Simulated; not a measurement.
# Ag(110) / 1 × (1 Al(110), 1 Ag(110)) / Ag(110): do interface resistances add?

Aim: resistance against the number of bilayers, first Ag(110) / 1 × (1 Al(110), 1 Ag(110)) / Ag(110).

Method: plane-wave DFT, PBE, PAW files; ballistic transport by layer matching (Landauer), zero bias.

**1. Set-up**

The cell holds 13 atoms: 12 Ag and 1 Al. Cell: a = 2.889 Å, b = 4.086 Å, c = 18.907 Å, α = 83.8°, β = 85.6°, γ = 90.0°. It derives from Ag and Al. Regions: lead, 12 atoms (12 Ag); films, 1 atom (1 Al). The structure is stacked along c, and the current runs across the ab planes.

**2. With 1 film**

The film is laid into the lead at the lead's in-plane lattice, and the cell closes on the lead's own image. The mesh across the current, 26×18, is finer than the density's, because channels open and close sharply across the zone. Energies from -1 to 1 eV in steps of 0.036 eV cover the slope of the Fermi function at 300 K, so the program can form a conductance.

File input.yaml:

```yaml
crystal:
  lattice:
    - [2.8893797293, 0.0, 0.0]
    - [0.0, 4.0862, 0.0]
    - [1.4446898646, 2.0431, 18.7407973908]
  atoms:
    - { symbol: Ag, position: [0.9807280097, 0.9807280097, 0.0385439807] }
    - { symbol: Ag, position: [0.442184029, 0.442184029, 0.115631942] }
    - { symbol: Ag, position: [0.9036400483, 0.9036400483, 0.1927199033] }
    - { symbol: Ag, position: [0.3650960677, 0.3650960677, 0.2698078647] }
    - { symbol: Ag, position: [0.826552087, 0.826552087, 0.346895826] }
    - { symbol: Ag, position: [0.2880081063, 0.2880081063, 0.4239837873] }
    - { symbol: Al, position: [0.75, 0.75, 0.5] }
    - { symbol: Ag, position: [0.2119918937, 0.2119918937, 0.5760162127] }
    - { symbol: Ag, position: [0.673447913, 0.673447913, 0.653104174] }
    - { symbol: Ag, position: [0.1349039323, 0.1349039323, 0.7301921353] }
    - { symbol: Ag, position: [0.5963599517, 0.5963599517, 0.8072800967] }
    - { symbol: Ag, position: [0.057815971, 0.057815971, 0.884368058] }
    - { symbol: Ag, position: [0.5192719903, 0.5192719903, 0.9614560193] }
kpoints:
  mp_grid: { grid: [13, 9, 2] }
hamiltonian:
  xc: pbe
scf:
  occupations: { method: fermi_dirac, width: 0.1 }
output:
  transmission: { leads: [[0, 1]], kmesh: [26, 18], e_range: [-1.0, 1.0], de: 0.036 }
  write_potential: true
  write_density: true
  volumetric_format: npy
  elf: true
```

Launch:

```bash
$ dft run input.yaml --threads 4 --pin off --max-ram 8192MiB --backend cpu --events-out ev --progress --plain --runs-dir out
```

Numbers of over 12 decimals in the logs are rounded to 6 here.

The program printed:

```text
Warning: crystal.symmetry: narrowed to the stabiliser of the k-point mesh — unitary ops 8 → 2; excluded 6 operations that carry a point of the 13×9×2 mesh (shift [0, 0, 0]) off the mesh (the run samples exactly the mesh kpoints.mp_grid names, as under crystal.symmetry.detect: false, and its converged state has the mesh's symmetry, not the crystal's; ε∞, the Born charges and the force constants of a linear response (`dielectric:` by the response, `phonons.method: dfpt`) are averaged over those of the crystal's operations that the state keeps within a tolerance, where `mesh_tensors`, `unaveraged_element` or `gamma_mean_max_change_ev_ang2` stands beside them; [rest of the remark cut]
Engine: dft, aarch64-unknown-linux-gnu
Pseudopotentials: kind: paw
Pseudopotential: Ag, paw, valence charge 19, recommended cutoff 420 eV (normal), Ag.paw
Pseudopotential: Al, paw, valence charge 3, recommended cutoff 420 eV (normal), Al.paw
Functional definition: PBE
  parameter kappa = 0.804
  parameter beta = 0.066725
  exchange = pbe_x(kappa = kappa, mu = beta*pi^2/3)
  correlation = pbe_c(beta = beta)
Crystal: 13 atoms, lattice volume = 221.265 Å³
Basis set: ecut = 420 eV, 4317 PW (Γ)
Bands: 139, of which v1, the nominal top of the filled ones, is band 116 counted from 1 (115 counted from 0)
Symmetry: 2 space group operations
k-points: 118 of 234
Non-local potential: Ag, projectors of the file, l = 0: 3, l = 1: 2, l = 2: 2, l = 3: 1
Non-local potential: Al, projectors of the file, l = 0: 2, l = 1: 2, l = 2: 1
PAW form: soft (Blöchl's): semilocal exchange-correlation on the pseudo side does not see the compensation charge
PAW one-centre angular grid: Ag, 590 points (default); XC on 64 Gauss nodes
PAW one-centre angular grid: Al, 110 points (default); XC on 64 Gauss nodes
Initial density: superposition of atomic densities (neutral atoms: chi_scale 0, normalization atom), corrected by the library's trained network
Initial wavefunctions: pseudopotential atomic-orbital guess
Functional: x = pbe(κ = 0.804, μ = 0.219515), c = pbe(β = 0.066725)
SCF iter   1: F=—  HF=-91624.249935 eV  |F-HF|=—  |Δ(HF+E_count)|=         —  Δρ=1.43e-3  dr2=2.09e-2  ethr=1.77e-3  ⟨swp⟩=4.9  Hψ=50561  notcnv=0  defer=671
preconditioner: auto → Kerker (q_TF=auto, 2.748 Å⁻¹)  [metal: Δε(μ)=0.034 eV  Ē_g=10.411 eV  σ=0.100 eV  W_gap=0.08  n_scr=84 (ndim 8)  ℏωp=29.0 eV  f_vac=0.000  D(μ)=3.27/eV (n_scr^D=16)]
SCF iter   2: F=—  HF=-91624.254341 eV  |F-HF|=—  |Δ(HF+E_count)|=   4.41e-3  Δρ=7.84e-4  dr2=1.09e-2  ethr=9.03e-6  ⟨swp⟩=2.1  Hψ=24476  notcnv=0  defer=888
SCF iter   3: F=—  HF=-91624.254079 eV  |F-HF|=—  |Δ(HF+E_count)|=   2.62e-4  Δρ=3.04e-4  dr2=3.27e-3  ethr=4.72e-6  ⟨swp⟩=1.1  Hψ=14918  notcnv=0  defer=888
SCF iter   4: F=—  HF=-91624.253816 eV  |F-HF|=—  |Δ(HF+E_count)|=   2.63e-4  Δρ=1.79e-4  dr2=2.91e-4  ethr=1.42e-6  ⟨swp⟩=1.5  Hψ=15008  notcnv=0  defer=888
SCF iter   5: F=—  HF=-91624.253823 eV  |F-HF|=—  |Δ(HF+E_count)|=   6.92e-6  Δρ=4.83e-5  dr2=4.26e-5  ethr=1.26e-7  ⟨swp⟩=1.2  Hψ=14931  notcnv=0  defer=888
SCF iter   6: F=—  HF=-91624.254089 eV  |F-HF|=—  |Δ(HF+E_count)|=   2.66e-4  Δρ=2.03e-5  dr2=7.27e-6  ethr=1.84e-8  ⟨swp⟩=1.0  Hψ=14912  notcnv=0  defer=888
SCF iter   7: F=—  HF=-91624.254089 eV  |F-HF|=—  |Δ(HF+E_count)|=   3.38e-7  Δρ=1.43e-5  dr2=8.88e-7  ethr=3.15e-9  ⟨swp⟩=1.5  Hψ=18479  notcnv=0  defer=888
SCF iter   8: F=—  HF=-91624.254089 eV  |F-HF|=—  |Δ(HF+E_count)|=   1.14e-7  Δρ=4.01e-6  dr2=2.16e-7  ethr=3.84e-10  ⟨swp⟩=2.2  Hψ=22978  notcnv=0  defer=888
SCF iter   9: F=-91624.254089 eV  HF=-91624.254089 eV  |F-HF|=1.39e-8  |Δ(HF+E_count)|=   1.45e-8  Δρ=1.35e-6  dr2=1.63e-8  ethr=4.33e-11  ⟨swp⟩=7.8  Hψ=54474  notcnv=0
SCF 1 converged in 9 iterations: F = -91624.254089 eV  dr2 = 1.63e-8
  greatest PAW one-centre occupation: 1.000 electrons in one spin orbital (limit 2), on the Ag atom at site 7 (counted from 0), in its partial waves of l = 0
transmission: 570 of 5664 steps passed
transmission: 1138 of 5664 steps passed
[...]
transmission: 5664 of 5664 steps passed
SCF converged after 9 iterations
Free energy (F): -91624.254089 eV
Harris-Foulkes:  -91624.254089 eV  (|F-HF|=1.39e-8)
Internal energy: -91624.143645 eV  (E = F + TS)
E sigma→0 (E₀):  -91624.198867 eV
Entropy (-TS):   -0.110444 eV (-8.496 meV/atom)
Fermi energy:    16.764744 eV
--- Per-component energies (eV) ---
  E_band       = -2940.417359
  E_kinetic    = 6351.331392
  E_local      = -32012.888566  (includes V_loc(G=0)·N_el)
  E_nonlocal   = 966.447576
  E_hartree    = 14771.100362
  E_xc         = -2260.890101
  E_vxc        = -2851.671869  (∫ρ·V_xc dr)
  E_paw        = -47287.862228  (= ΣΔE_a)
  E_vpaw       = -4935.857401  (= ΣTr[D̂ρ^β])
  E_aug_tail   = 0.003917  (compensation charges beyond the density's cutoff)
  E_ewald      = -32151.385997
  E_smearing   = -0.110444  (= −TS)
  E_closure    = -0.000000  (closes the sum)
  Σ components = -91624.254089   (vs F -91624.254089, Δ=0.00e0)
--- Band table (eV; the first three rows and the last of 118) ---
  k-point 0: bands = [... 112 lower, 13.9431, 14.8435, 15.2255, 17.2721, 17.9157, 18.2102, 18.5033, 19.8858, ... 19 higher]
  k-point 1: bands = [... 112 lower, 13.9427, 14.1617, 16.2474, 16.5962, 17.2228, 18.9151, 19.0891, 19.5590, ... 19 higher]
  k-point 2: bands = [... 112 lower, 13.8856, 14.8053, 15.2526, 16.4350, 17.7013, 17.8850, 18.3220, 18.9364, ... 19 higher]
  k-point 117: bands = [... 112 lower, 16.0318, 16.7410, 17.0271, 17.2074, 17.3134, 17.8259, 18.0461, 18.5042, ... 19 higher]
--- Transmission ---
  basis      : 101 plane waves across, 24 finite elements along
  points     : 236, standing for a mesh of 26 x 18
  filling    : by the input's occupations and mesh, since the crystals that have channels conduct as metals do. If one of these is a semiconductor, that mesh has misplaced its level
  energies   : 56 from -1.000000 to 0.980000 eV about the Fermi level, 0.036000 eV apart; the leads are filled to 0.000000 eV, and channels, transmission and decay are at 0.008000 eV
  crystal 0  : Ag1, at the sites [0, 1], period 1.4447 Å, over 17.34 Å; its Hamiltonian steps by up to 3.2 meV
    offset         : up to 0.0000 Å between an atom of the period and one for which it stands
    filled         : 1.2 meV over the level at which it is neutral
    channels       : 1.382479e0 a spin
    conductance    : 9.0443e14 S/m² at 300 K; may be off by some 0.0 % by where its bands' edges are placed, 4.8 % from the k-mesh, 0.0 % from the distance to neutral
    slowest decay  : 0.0625 /Å at (0.0769, 0.5000)
  junction   : crystal 0 to crystal 0, 0.70 to 17.99 Å
    transmission   : 1.133950e0 a spin
    conductance    : 7.4209e14 S/m² at 300 K (7.2742e14 on every other point, 7.4190e14 on every other energy)
    error estimate : 0.0 % from the energy spacing and 0.0 % from band edges of the leads and from resonances (wavevectors taken as independent; lower de), 3.4 % from the k-mesh, 0.2 % from the steps of its leads' Hamiltonians or their offsets (lay more layers), 0.0 % from the distance to neutral
    resistance     : 2.4189e-4 Ω µm² beyond half of each lead's own
```

Run time: 8.2 min. Hardware: 4 threads of Arm Neoverse V2, shared host; peak memory 2.4 GiB.

In the SCF lines HF is the Harris–Foulkes energy and dr2 the Hartree energy of the density residual, in eV; the loop may stop once dr2 is under the threshold and the program's other checks hold. Hψ counts applications of the Hamiltonian.

This step gave:

```
free energy                                                                : -91624.2541 eV
energy at zero smearing                                                    : -91624.1989 eV
Fermi energy                                                               : 16.76 eV
cell area                                                                  : 11.81 Å²
step of the lead's potential                                               : 3.2 meV
ballistic conductance of the lead                                          : 9.04e14 S/m²
estimated errors of the lead's conductance                                 : 0, 4.8, 0 % (band edges, k-mesh, distance from neutral)
lead conductance per cell                                                  : 1.378 G₀
conductance of the junction                                                : 7.42e14 S/m²
junction conductance per cell                                              : 1.131 G₀
estimated errors of the junction's conductance                             : 0, 0, 3.4, 0.2, 0 % (energy step, band edges, k-mesh, leads' steps, distance from neutral)
area resistance that the stack adds (contact term taken off, spin by spin) : 0.2419 fΩ m²
```

Per spin. The transmission, zone mean by energy, zero at the Fermi level:

| energy (eV) | transmission, zone mean |
| --- | --- |
| -1.000 | 1.03 |
| -0.892 | 1.03 |
| -0.820 | 1.04 |
| -0.712 | 1.06 |
| -0.640 | 1.06 |
| -0.532 | 1.08 |
| -0.424 | 1.10 |
| -0.352 | 1.11 |
| -0.244 | 1.12 |
| -0.136 | 1.12 |
| -0.064 | 1.12 |
| 0.008 | 1.13 |
| 0.044 | 1.13 |
| 0.116 | 1.13 |
| 0.224 | 1.13 |
| 0.296 | 1.14 |
| 0.332 | 1.14 |
| 0.404 | 1.13 |
| 0.512 | 1.13 |
| 0.620 | 1.13 |
| 0.656 | 1.13 |
| 0.692 | 1.13 |
| 0.800 | 1.13 |
| 0.872 | 1.12 |
| 0.980 | 1.12 |

Per spin. The open channels, zone mean, lead by energy, zero at the Fermi level:

energy (eV), open channels, zone mean, lead and a bar from the least value:
```
   -1.000       1.18 
   -0.964       1.18 
   -0.892       1.18 
   -0.856       1.18 
   -0.784       1.23 #####
   -0.748       1.23 #####
   -0.676       1.23 ######
   -0.640       1.24 #######
   -0.568       1.27 ##########
   -0.532       1.30 #############
   -0.460       1.34 #################
   -0.424       1.36 ###################
   -0.352       1.37 ####################
   -0.316       1.37 ####################
   -0.244       1.37 ####################
   -0.208       1.37 ####################
   -0.136       1.35 ##################
   -0.100       1.36 ###################
   -0.028       1.37 #####################
    0.008       1.38 ######################
    0.080       1.39 ######################
    0.116       1.37 ####################
    0.188       1.41 #########################
    0.224       1.42 #########################
    0.296       1.43 ##########################
    0.332       1.44 ############################
    0.404       1.45 #############################
    0.440       1.45 #############################
    0.512       1.42 #########################
    0.548       1.42 #########################
    0.620       1.42 #########################
    0.656       1.43 ###########################
    0.728       1.45 #############################
    0.764       1.46 ##############################
    0.836       1.44 ############################
    0.872       1.43 ###########################
    0.944       1.42 ##########################
    0.980       1.42 ##########################
```

Transmission over k1 and k2. At 0.0080 eV from the Fermi level.

Ten even steps from '_' (0.00) to '@' (1.96):
```
**##%%@@@@@@@@%%##**==..______..==**##%%@@@@@@@@%%##
**====++##@@@@@@%%##++==::::::==++##%%@@@@@@##++====
##==++++++++**@@%%%%##**++++++**##%%%%@@**++++++++==
%%++++==++++++++##%%%%%%######%%%%%%##++++++++==++++
@@++++--++++++++++++**%%%%%%%%%%**++++++++++++--++++
%%====--==++++==========================++++==--====
##==================================================
**==================================================
**--====--==================================--====--
**==================================================
##==================================================
%%====--==++++==========================++++==--====
@@++++--++++++++++++**%%%%%%%%%%**++++++++++++--++++
%%++++==++++++++##%%%%%%######%%%%%%##++++++++==++++
##==++++++++**@@%%%%##**++++++**##%%%%@@**++++++++==
**====++##@@@@@@%%##++==::::::==++##%%@@@@@@##++====
**##%%@@@@@@@@%%##**==..______..==**##%%@@@@@@@@%%##
%%##%%@@@@@@@@%%##**--__________--**##%%@@@@@@@@%%##
```
Columns: k1 (b1) from -0.5 to 0.462; rows upwards: k2 (b2) from -0.5 to 0.444.

Open channels over k1 and k2. At 0.0080 eV from the Fermi level.

Values, 12 rows by 16 columns, each cell a mean:
```
2.00 1.74 1.85 2.00 2.00 2.00 2.00 1.18 0.67 1.69 2.00 2.00 2.00 2.00 1.72 1.87
1.74 1.08 1.18 1.54 2.00 2.00 2.00 2.00 2.00 2.00 2.00 2.00 1.95 1.33 1.05 1.21
1.62 1.00 1.00 1.00 1.05 1.67 1.95 2.00 2.00 2.00 1.82 1.46 1.00 1.00 1.00 1.00
1.62 1.00 1.00 1.00 1.00 1.00 1.28 1.33 1.33 1.33 1.15 1.00 1.00 1.00 1.00 1.00
1.62 1.00 1.00 1.00 1.00 1.00 1.00 1.00 1.00 1.00 1.00 1.00 1.00 1.00 1.00 1.00
1.62 1.00 1.00 1.00 1.00 1.00 1.00 1.00 1.00 1.00 1.00 1.00 1.00 1.00 1.00 1.00
1.62 1.00 1.00 1.00 1.00 1.00 1.00 1.00 1.00 1.00 1.00 1.00 1.00 1.00 1.00 1.00
1.62 1.00 1.00 1.00 1.00 1.00 1.00 1.00 1.00 1.00 1.00 1.00 1.00 1.00 1.00 1.00
1.62 1.00 1.00 1.00 1.03 1.33 1.90 2.00 2.00 2.00 1.64 1.23 1.00 1.00 1.00 1.00
1.62 1.00 1.00 1.21 1.69 2.00 2.00 2.00 2.00 2.00 2.00 1.90 1.62 1.00 1.00 1.00
2.00 1.49 1.69 2.00 2.00 2.00 2.00 1.59 1.33 1.85 2.00 2.00 2.00 2.00 1.44 1.74
2.00 2.00 2.00 2.00 2.00 2.00 1.69 0.26 0.00 0.72 2.00 2.00 2.00 2.00 2.00 2.00
```
Columns: k1 (b1) from -0.5 to 0.462; rows upwards: k2 (b2) from -0.5 to 0.444.

Valence density in the ca plane at fractional y = 0.058, with atoms of Ag within 0.2 Å of it. It is the smooth field of the valence electrons, not physical close to the nuclei.

Ten steps, logarithmic in the rise over the least value, from '0' (0 e/Å³) to '9' (17 e/Å³), each cell a mean:
```
68852025763001332100000012210024652014886212
46641024652001332100000001000001220002453101
13310012331001221100000001000000100000121000
01100001110011111111100112110001110000110000
11100000000111000123110135420024531001331000
24310001110111000133210256631137862014674101
57641012321001111123210257631148974126997202
79851025652001221111100135420137873126997312
```
Columns run along c (18.9 Å), rows up along a (2.9 Å). Atoms in or near the plane, at fractional coordinates: Ag at (0.88, 0.06).

ELF in the ca plane at fractional y = 0.058, with atoms of Ag within 0.2 Å of it. It is the smooth field of the valence electrons, not physical close to the nuclei.

Values, 5 rows by 16 columns, each cell a mean:
```
0.54 0.29 0.30 0.38 0.19 0.26 0.21 0.36 0.33 0.20 0.17 0.30 0.23 0.28 0.49 0.19
0.26 0.19 0.21 0.25 0.18 0.21 0.20 0.36 0.35 0.20 0.17 0.17 0.17 0.17 0.20 0.17
0.17 0.17 0.17 0.18 0.17 0.18 0.20 0.26 0.27 0.25 0.17 0.23 0.18 0.17 0.18 0.16
0.31 0.19 0.17 0.18 0.17 0.19 0.23 0.25 0.27 0.44 0.19 0.50 0.31 0.29 0.44 0.17
0.58 0.29 0.26 0.30 0.18 0.19 0.19 0.26 0.27 0.37 0.19 0.54 0.36 0.38 0.66 0.20
```
Columns run along c (18.9 Å), rows up along a (2.9 Å). Atoms in or near the plane, at fractional coordinates: Ag at (0.88, 0.06).

Electrostatic potential energy in the ca plane at fractional y = 0.058, with atoms of Ag within 0.2 Å of it. With pseudopotentials it is smooth inside the atoms' cores, unlike the true potential.

Ten even steps from '0' (-21 eV) to '9' (19 eV), each cell a mean:
```
20048973137998768999999988899985348995102798
52269985347998768999999999999998789998546999
87789997678999878999999999999999999999889999
99999999999999999988999988899998899999999999
99999999999999999877899864589985469998778999
75689999999999999866899842379962037995225899
41269997679999999877899842269950016983002798
20048984348999888988999864479961016982001697
```
Columns run along c (18.9 Å; values clipped at the 3rd and 97th percentile), rows up along a (2.9 Å). Atoms in or near the plane, at fractional coordinates: Ag at (0.88, 0.06).

The lead's potential steps by 3.2 meV from period to period, small in itself. The program estimates the junction's conductance to 3.4 % from the k-mesh, 0 % from the leads' distance from neutral and 0.2 % from their steps.

By hand: 1/G − 1/G_lead = 1/0.7421 − 1/0.9044 = 0.242 fΩ m² with G in 10¹⁵ S/m².

(Continued in part 2 of 3.)

[Logs are printed without paths, hosts, clocks, repeated set-up lines and the standing remarks that a program may print on its own settings, such as how far it seeks lower states.]

[Hosts, paths, dates, database ids (printed as entryN), source tags and the programs' standing remarks are cut or masked in the printed files.]
